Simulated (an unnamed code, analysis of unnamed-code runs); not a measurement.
# BaO (Fm-3m): Pb_Ba, q = +1, part 2 of 3

One charge state (+1) of a substitutional impurity in BaO (Fm-3m), run in a cell of 64 host atoms with 1 Ba taken out and 1 Pb put in.

unnamed code; plane-wave PAW DFT, LDA; relaxation and single points of a defect supercell at fixed charge in a uniform background.

So far: The structure; Relaxing the atoms, LDA.

## (3) Single point on the relaxed structure

Level of this step: plane-wave PAW DFT, LDA; single point of a charged defect supercell on the structure relaxed with LDA (unnamed code).

Defect states can disperse in a cell of this size, so the energy is taken again at a 2×2×2 shifted mesh, on the relaxed structure. This run also reports how far each state near the gap is spread, and the spin density at the nuclei.

The sampling is now a 2×2×2 shifted mesh.

File qp1_M1.point/input.yaml:

```yaml
crystal:
  checkpoint: "../qp1_M1.relax_smeared.run"
  host: checkpoint
total_charge: 1
basis:
  ecutwfc: 420
  xc_grid: 2
hamiltonian:
  xc: lda
kpoints:
  mp_grid: { grid: [2, 2, 2], shift: [0.5, 0.5, 0.5] }
magnetization:
  spin_polarized: true
  initial_magnetization: 1
  spin_locking: { lock_magnetization: hard }
scf:
  occupations: { method: fermi_dirac, width: 0.01 }
  max_iter: 80
output:
  forces: true
  eigenvalues: true
  charged_corrections:
    epsilon: 4.31
    static_epsilon: 77.09
    defect_position: [0.5, 0.5, 0.5]
  eigenstates: { localisation: true }
  populations: true
  efg: {}
  band_densities: [{ bands: [v1, v1] }, { bands: [c1, c1] }]
  write_density: true
  write_potential: true
  volumetric_format: npy
  elf: true
checkpoint:
  write: "../qp1_M1.point.run"
  compress: false
  write_wavefunctions: false
  write_every: 100000
```

Run with:

```sh
dft run input.yaml --threads 4 --pin off --max-ram 14131MiB --backend cpu --events-out ev --progress --plain --runs-dir out
```

Numbers of over 12 decimals in the logs are rounded to 6 here.

The program printed:

```text
[...]
crystal.checkpoint: the structure is that of <dir>, a `relax` run, at its step 11: its result, under lda at a charge of 1 e; 64 atoms read, 0 with a starting moment; no density is read with it (checkpoint.read); crystal.structure_sha256 for this input is
Ba, Pb: output.efg is read without spin–orbit coupling, which moves field gradients at and beside such atoms by some per cent and up to a factor of two; PAW files take it under magnetization.noncollinear and magnetization.spin_orbit
[...]
Crystal: 64 atoms, lattice volume = 1283.683 Å³
Basis set: ecut = 420 eV, 25173 PW (Γ), exchange–correlation on 150×150×150 points (8 copies of the dense FFT grid, shifted against one another)
Bands: 322, of which v1, the nominal top of the filled ones, is band 258 counted from 1 (257 counted from 0)
Symmetry: 1 space group operations
[...]
k-points: 4 of 8 (time reversal used)
[...]
Starting moments: Σ|m| = 1 μB on 64 of 64 sites
[...]
SCF iter   1: F=—  HF=-208660.730138 eV  |F-HF|=—  |Δ(HF+E_count)|=         —  Δρ=5.01e-2 (↑5.01e-2 ↓4.95e-2)  dr2=1.65e2  dr2_m=4.19e-3  M=1.000 μB ∫|m|=1.003 μB  β_m=0.30  ethr=3.10e-3  ⟨swp⟩=8.8  Hψ=14124  notcnv=0  defer=305
[...]
SCF iter  20: F=-208630.858546 eV  HF=-208630.858546 eV  |F-HF|=1.75e-9  |Δ(HF+E_count)|=   7.65e-9  Δρ=3.46e-7 (↑1.75e-7 ↓3.46e-7)  dr2=2.94e-9  dr2_m=3.91e-10  M=1.000 μB ∫|m|=1.102 μB  ethr=1.94e-11  ⟨swp⟩=6.0  Hψ=13054  notcnv=0
SCF 1 converged in 20 iterations: F = -208630.858546 eV  dr2 = 2.94e-9
[...]
SCF converged after 20 iterations
[...]
Magnetization: 1.0000 μB (258.0000 up, 257.0000 down)
Absolute magnetization: 1.0963 μB (∫|ρ↑−ρ↓|, with the PAW one-centre terms)
[...]
Per-site moments (μB) at R_I (Å): [(0.00486775, 1.053377), (0.00314806, 1.055660), (0.00310818, 1.055065), [... 61 left out ...]
Free energy (F): -208630.858546 eV
[...]
Internal energy: -208630.840549 eV  (E = F + TS)
E sigma→0 (E₀):  -208630.849547 eV
Entropy (-TS):   -0.017996 eV (-0.281 meV/atom)
Fermi energy:    8.715930 (↑ 10.094145, ↓ 8.715524) eV
[...]
--- Forces (eV/Å), atoms counted from 1 ---
  atom   1  Ba     0.17542448     0.17584226     0.17577522
  atom   2  Ba     0.17732082     0.14350848     0.13515652
  [... 28 atoms left out ...]
  atom  31  O      0.22534869    -0.05315579    -0.05061517
  [... 14 atoms left out ...]
  atom  46  O     -0.05142721     0.22514205    -0.05011094
  [... 6 atoms left out ...]
  atom  53  O     -0.05105827    -0.05062733     0.22318451
  [... 3 atoms left out ...]
  atom  57  Pb    -0.28622459    -0.28742455    -0.28559301
  atom  58  Ba     0.09340645     0.28941334     0.28847496
  atom  59  Ba     0.28758158     0.09509699     0.28636207
  atom  60  Ba     0.28757219     0.28807117     0.09367165
  atom  61  O     -0.03643102    -0.03792278    -0.38462002
  atom  62  O     -0.03805479    -0.38559895    -0.03751085
  atom  63  O     -0.38533557    -0.03918515    -0.03718718
  [... 1 atom left out ...]
  max |Σ_I F_I| component: 4.67e-6 eV/Å
--- PAW observables at the nuclei: V_zz in 10²¹ V/m², potentials from the cell's mean, atoms counted from 1 ---
  [... 60 lines on atoms farther from the defect left out ...]
  atom  31  O  V_zz =    +6.590061   η = 0.0537   by run symmetry: allowed
            electrostatic potential = -627.132160 V   contact ρ = 2126.840673 e/Å³   contact ρ_s (e/Å³): all electrons +0.042807, valence +0.116771
  [... 28 lines on atoms farther from the defect left out ...]
  atom  46  O  V_zz =    +6.595121   η = 0.0535   by run symmetry: allowed
[...]
atom  53  O  V_zz =    +6.589258   η = 0.0533   by run symmetry: allowed
[...]
atom  57  Pb V_zz =   -12.567239   η = 0.0069   by run symmetry: allowed
[...]
atom  58  Ba V_zz =   +10.307554   η = 0.4925   by run symmetry: allowed
[...]
atom  59  Ba V_zz =   +10.229630   η = 0.5006   by run symmetry: allowed
[...]
atom  60  Ba V_zz =   +10.350474   η = 0.4842   by run symmetry: allowed
[...]
atom  61  O  V_zz =    +1.471880   η = 0.0345   by run symmetry: allowed
[...]
atom  62  O  V_zz =    +1.473374   η = 0.0358   by run symmetry: allowed
[...]
atom  63  O  V_zz =    +1.473471   η = 0.0473   by run symmetry: allowed
[...]
--- Charged-cell corrections in eV (Makov–Payne, q = +1.000 e, ε = 4.310 of the electrons, 77.090 with the ions) ---
[...]
E_corr1          = +0.436111  (monopole, q²α_M/2εL)
  F Makov-Payne    = n/a  (the rows are of the electrons' constant alone; dft place-levels tells what screens the charge)
[...]
--- Band table (eV; the first three rows and the last of 8) ---
[...]
[... further k-points left out ...]
--- Löwdin populations: 64 sites ---
  site symbol       q [e]    m [muB]
     0     Ba      8.2829     0.0032
     1     Ba      8.2832     0.0023
  [... 28 atoms left out ...]
    30      O      7.0987     0.0483
  [... 14 atoms left out ...]
    45      O      7.0989     0.0483
  [... 6 atoms left out ...]
    52      O      7.0985     0.0483
  [... 3 atoms left out ...]
    56     Pb     13.4625     0.0381
    57     Ba      8.2827    -0.0001
    58     Ba      8.2828    -0.0001
    59     Ba      8.2826    -0.0001
    60      O      7.2653     0.0563
    61      O      7.2652     0.0563
    62      O      7.2653     0.0563
  [... 1 atom left out ...]
  spilling = 0.022916 (of n_electrons = 515.000000)
--- Band densities, each state counted as filled ---
  window                                       electrons  max residual (eV)  cut levels
  bands: [v1, v1]                    1.000000 + 1.000000             1.1e-8           4
  bands: [c1, c1]                    1.000000 + 1.000000             2.0e-4           0
```

Run time: 9.8 min. Hardware: 4 threads of Arm Neoverse V1, shared host; peak memory 7.5 GiB; 38 min of CPU time.

Reading the cycles: dr2 is the Hartree energy of the density residual (eV), the measure of convergence; HF is the Harris–Foulkes estimate of the energy, which meets the free energy F at convergence.

Under LDA at a 2×2×2 shifted mesh the largest force component on this structure is 0.39 eV/Å, so it isn't at rest in these settings.

States next to the filling edge at the first k-point, on the run's own zero (eigenstates.tsv). The participation number counts the atoms that a state is spread over, of 64; bands count from 0.

```csv
spin,band,energy (eV),occupation,participation,largest share on,share
down,252,8.520,1.00,29.8,O30,0.06
down,253,8.540,1.00,26.9,O38,0.05
down,254,8.696,0.88,32.7,O5,0.06
down,255,8.708,0.68,31.2,O5,0.06
down,256,8.709,0.66,31.0,O6,0.06
down,257,8.717,0.47,10.1,Pb57,0.14
down,258,11.561,0.00,57.8,Ba60,0.03
down,259,11.623,0.00,59.7,Ba34,0.03
down,260,11.625,0.00,59.7,Ba19,0.03
down,261,11.940,0.00,59.5,Ba59,0.03
down,262,11.978,0.00,57.4,Ba44,0.03
up,252,8.491,1.00,31.6,O30,0.06
up,253,8.507,1.00,27.4,O38,0.05
up,254,8.619,1.00,10.2,Pb57,0.14
up,255,8.664,1.00,32.7,O5,0.05
up,256,8.674,1.00,33.2,O5,0.05
up,257,8.675,1.00,33.2,O6,0.05
up,258,11.556,0.00,57.7,Ba60,0.03
up,259,11.619,0.00,59.7,Ba34,0.03
up,260,11.621,0.00,59.8,Ba19,0.03
up,261,11.935,0.00,59.5,Ba59,0.03
up,262,11.974,0.00,57.5,Ba44,0.03
```

Valence electrons by atom (Löwdin), nearest atoms first, with the excess over far atoms of the same element, which can also hold differences between inequivalent host sites (the log counts sites from 0):

```csv
atom,distance from the centre (Å),electrons,excess
Pb57,0.27,13.463,-
O53,2.43,7.098,-0.203
O46,2.43,7.099,-0.203
O31,2.43,7.099,-0.203
O62,3.06,7.265,-0.036
O63,3.06,7.265,-0.036
O61,3.06,7.265,-0.036
Ba60,3.60,8.283,-0.002
```

The largest moments in the atoms' spheres: O61 0.05, O63 0.05, O62 0.05, O53 0.04, O31 0.04, O46 0.04 μB.

Contact couplings A = (2/3) μ0 ge μB gN μN ρs / (2S h), for each element's most abundant magnetic isotope:

```csv
atom,isotope,distance from the centre (Å),contact spin density (e/Å³),A (MHz)
Pb57,207Pb,0.27,26.1,3674.1
Ba41,137Ba,5.40,0.144,10.7
Ba49,137Ba,5.39,0.144,10.6
Ba25,137Ba,5.40,0.143,10.6
Ba1,137Ba,9.26,-0.0824,-6.1
Ba60,137Ba,3.60,-0.0660,-4.9
Ba58,137Ba,3.61,-0.0660,-4.9
Ba59,137Ba,3.61,-0.0657,-4.9
Ba17,137Ba,7.55,-0.0586,-4.3
Ba9,137Ba,7.54,-0.0581,-4.3
```

Spin density in the ac plane at fractional y = 0.500, through the centre, with atoms of Ba and O and Pb within 0.45 Å of it.

Ten even steps from '0' (-1.07 × 1e-2 e/Å³) to '9' (8.31 × 1e-2 e/Å³), each cell a mean:
```
1111111221111111111111111111111
1111111111111111111111111111111
1111111111111111111111111111111
1111111111111123311111111111111
2211111111111138611111111111111
3211111111111139721111111111112
2211111111111124311111111111111
1111111111111111111111111111111
1111111111111111111111111111111
1111111111111111111111111111111
1111111112211122221111122211111
1111112459411100121111397831111
1111112444311100121111254521111
1111111111111111111111111111111
1111111111111111111111111111111
1111111111111112211111111111111
2111111111111128721111111111111
4211111111111137311111111111112
2111111111111124211111111111112
1111111111111111111111111111111
1111111111111111111111111111111
1111111111111111111111111111111
1111111111111111111111122111111
1111111332111111111111233111111
```
Columns run along a (10.9 Å), rows up along c (10.9 Å). Atoms in or near the plane, at fractional coordinates: Ba at (0.99, 0.99), Ba at (0.24, 0.24), O at (0.01, 0.26), O at (0.26, 0.01), Ba at (0.00, 0.49), Ba at (0.25, 0.74), O at (0.01, 0.76), O at (0.28, 0.50), Ba at (0.49, 0.00), Ba at (0.74, 0.25), O at (0.50, 0.28), O at (0.76, 0.01), Pb at (0.49, 0.49), Ba at (0.73, 0.73) and more.

Electrostatic potential energy in the ac plane at fractional y = 0.500, through the centre, with atoms of Ba and O and Pb within 0.45 Å of it. With pseudopotentials it is smooth inside the atoms' cores, unlike the true potential.

Values in eV, 13 rows by 16 columns, each cell a mean:
```
-26  -3  12   4  -7  11   1 -22 -24  -2  12   6  -3  11  -3 -26
  4  10  11   9   8  11  11   6   5  11  11   9  10  11  10   4
-16   8   3 -20 -23  -3  12 -13 -24   9  -1 -20 -17   3  12   1
-17   7  -2 -28 -31 -10  11   4  -2  10 -10 -32 -30  -4  12   0
 11  11   8  -2  -4   6  11  12  12  11   5  -8  -5   8  12  11
-16  -1  10  10   0   9   6 -12 -10   8  12  11  -2   8   7 -12
-32 -14  10   1 -30  -6 -10 -25 -27  -3  13   5 -29  -7  -1 -28
-13   1  11  12   7  11   3 -17 -15   6  12  12   8  11   8  -8
  5  12   7  -4  -4   7  12   0  -3  12   6  -8  -8   6  12   9
-28   7  -6 -30 -30  -6  11 -16 -24   9  -6 -30 -31  -7  12 -12
  5  12   1 -20 -20   0  11  11  10  11   2 -17 -18   1  12  10
  3   9  11   9   8  11   8  -2  -2   7  11   9   8  12  10   3
-27  -3  12  -6 -23   7  -3 -29 -30  -7  12  -8 -26   6  -3 -26
```
Columns run along a (10.9 Å; values clipped at the 3rd and 97th percentile), rows up along c (10.9 Å). Atoms in or near the plane, at fractional coordinates: Ba at (0.99, 0.99), Ba at (0.24, 0.24), O at (0.01, 0.26), O at (0.26, 0.01), Ba at (0.00, 0.49), Ba at (0.25, 0.74), O at (0.01, 0.76), O at (0.28, 0.50), Ba at (0.49, 0.00), Ba at (0.74, 0.25), O at (0.50, 0.28), O at (0.76, 0.01), Pb at (0.49, 0.49), Ba at (0.73, 0.73) and more.

ELF in the ac plane at fractional y = 0.500, through the centre, with atoms of Ba and O and Pb within 0.45 Å of it. It is the smooth field of the valence electrons, not physical close to the nuclei.

Ten even steps from '0' (0.02) to '9' (0.87), each cell a mean:
```
1795158889625963598227989833871
8973025777412788874013677512798
4320001111000123220000111100245
4431026775201577763015664200123
8983179889722896795169999820479
5784387117942796794388227951488
8983397117951589972387006961389
7751289989830134420389889840146
1110025554200011110036664200001
7641001233211344442001234430157
8996116899732444454213789972599
0498227866842300144215985882682
1598127978842300144215887872684
8985014788622332343102578851489
4420001122101222221000112110024
5431036764101467652026876410134
8972289899612886894169879941489
4883495128832886794288104971598
8972596128931688872289426961489
7741389889720234320169989830257
1100034543100122210012333100011
7530013444201699973013455420267
8983158989624986797127988841798
1795169758725930288228857943871
```
Columns run along a (10.9 Å), rows up along c (10.9 Å). Atoms in or near the plane, at fractional coordinates: Ba at (0.99, 0.99), Ba at (0.24, 0.24), O at (0.01, 0.26), O at (0.26, 0.01), Ba at (0.00, 0.49), Ba at (0.25, 0.74), O at (0.01, 0.76), O at (0.28, 0.50), Ba at (0.49, 0.00), Ba at (0.74, 0.25), O at (0.50, 0.28), O at (0.76, 0.01), Pb at (0.49, 0.49), Ba at (0.73, 0.73) and more.

(Continued in part 3 of 3.)

[Logs are printed without paths, hosts, clocks, repeated set-up lines and the standing remarks that a program may print on its own settings, such as how far it seeks lower states.]

[Hosts, paths, dates, database ids (printed as entryN), source tags and the programs' standing remarks are cut or masked in the printed files.]

[A defect's name tells the site on which it was built; relaxed atoms can leave that site.]

[For some hosts the program warned that the k-mesh of the response run may be too coarse for force constants and the static dielectric constant; such warnings are not shown here.]
